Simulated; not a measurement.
Computed results, one entry a study.

### TiSi2N4 monolayer in a perpendicular field

The cell holds 7 atoms: 4 N, 2 Si and 1 Ti. Cell: a = 2.921 Å, b = 2.921 Å, c = 24.873 Å, α = 90.0°, β = 90.0°, γ = 120.0°. Vacuum lies along c.

| Quantity | Value |
| --- | --- |
| method | plane-wave DFT, PBE-D3(BJ), built-in PAW (and 2 further levels or steps) |
| program | unnamed code |
| settings of one run | cutoff 420 eV, 18×18×1 k-mesh, smearing width 0.05 eV, 1 layers, stack TiSi2N4 monolayer |
| cost | 9 runs, 3.9 min in all on 2 threads of Intel Xeon 6975P-C (Granite Rapids), shared host (the runs of this entry) |
| notes | The program’s warnings: xc potential rough in thin density. Semilocal functionals give gaps that are too small, and excitons are not included. The outer anions sit over the metal atoms, one of several polytypes of such layers and not the lowest for every compound. |
| gap without field | 1.37 eV |
| ionisation energy, upper face | 6.65 eV |
| electron affinity, upper face | 5.28 eV |
| equivalent conductor thickness, atoms held | 7.89 Å |
| equivalent conductor thickness, atoms relaxed | 8.57 Å |

The induced dipole equals that of a perfect conductor 7.89 Å thick, while the outer atoms lie 6.87 Å apart; an out-of-plane ε follows only once a thickness t is chosen, by 1 − 1/ε = 7.89 Å / t. The gap goes from 1.37 eV to 1.33 eV at 0.5 V/Å.

**1T-SiO2 monolayer in a perpendicular field**

The cell holds 3 atoms: 2 O and 1 Si. Its edges and angles: a = 2.686 Å, b = 2.686 Å, c = 19.835 Å, α = 90.0°, β = 90.0°, γ = 120.0°. Vacuum lies along c.

| Item | Value |
| --- | --- |
| method | plane-wave DFT, PBE-D4, built-in PAW (and 1 further level or step) |
| program | unnamed code |
| settings of one run | cutoff 420 eV, 24×24×1 k-mesh, smearing width 0.05 eV, 1 layers, stack 1T-SiO2 monolayer |
| cost | 9 runs, 98 s in all on 2 threads of Intel Xeon 6975P-C (Granite Rapids), shared host (the runs of this entry) |
| notes | The program’s warnings: xc potential rough in thin density. Semilocal functionals give gaps that are too small, and excitons are not included. |
| gap without field | 6.74 eV |
| ionisation energy, upper face | 8.99 eV |
| electron affinity, upper face | 2.25 eV |
| equivalent conductor thickness, atoms held | 2.72 Å |

The induced dipole equals that of a perfect conductor 2.72 Å thick, while the outer atoms lie 1.84 Å apart; an out-of-plane ε follows only once a thickness t is chosen, by 1 − 1/ε = 2.72 Å / t. The gap goes from 6.74 eV to 6.71 eV at 0.3 V/Å.

## 2H-MoSSe monolayer in a perpendicular field

The cell holds 3 atoms: 1 Se, 1 Mo and 1 S. Its edges and angles: a = 3.217 Å, b = 3.217 Å, c = 21.243 Å, α = 90.0°, β = 90.0°, γ = 120.0°. Vacuum lies along c.

```xyz
3
Lattice="3.2171 0.0000 0.0000 -1.6086 2.7861 0.0000 0.0000 0.0000 21.2431" Properties=species:S:1:pos:R:3
Se    0.0000    1.8574    9.0000
Mo    0.0000    0.0000   10.7094
S     0.0000    1.8574   12.2431
```

* method: plane-wave DFT, PBE-D3(BJ), built-in PAW (and 3 further levels or steps)
* program: unnamed code
* settings of one run: cutoff 420 eV, 18×18×1 k-mesh, smearing width 0.05 eV, 1 layers, stack 2H-MoSSe monolayer
* cost: 9 runs, 2.7 min in all on 2 threads of Intel Xeon 6975P-C (Granite Rapids), shared host (the runs of this entry)
* notes: The program’s warnings: xc potential rough in thin density. Semilocal functionals give gaps that are too small, and excitons are not included. The field series itself is without spin-orbit coupling.
* gap without field: 1.67 eV
* ionisation energy, upper face: 6.00 eV
* electron affinity, upper face: 4.33 eV
* step between the vacuum levels: 0.767 eV
* equivalent conductor thickness, atoms held: 5.36 Å
* largest split over 2k that stays linear in k at 0 V/Å: 0.482 eV Å
* largest split over 2k that stays linear in k at -0.2 V/Å: 0.482 eV Å

The induced dipole equals that of a perfect conductor 5.36 Å thick, while the outer atoms lie 3.24 Å apart; an out-of-plane ε follows only once a thickness t is chosen, by 1 − 1/ε = 5.36 Å / t. The two faces differ: the vacuum level above lies 0.77 eV higher than the one below.

[Logs are printed without paths, hosts, clocks, repeated set-up lines and the standing remarks that a program may print on its own settings, such as how far it seeks lower states.]

[Hosts, paths, dates, database ids (printed as entryN), source tags and the programs' standing remarks are cut or masked in the printed files.]

[Maps of the electrostatic potential energy from the program leave out the sawtooth potential of an applied field or a dipole correction, so their vacuum need not be flat; planar profiles and work functions include it.]
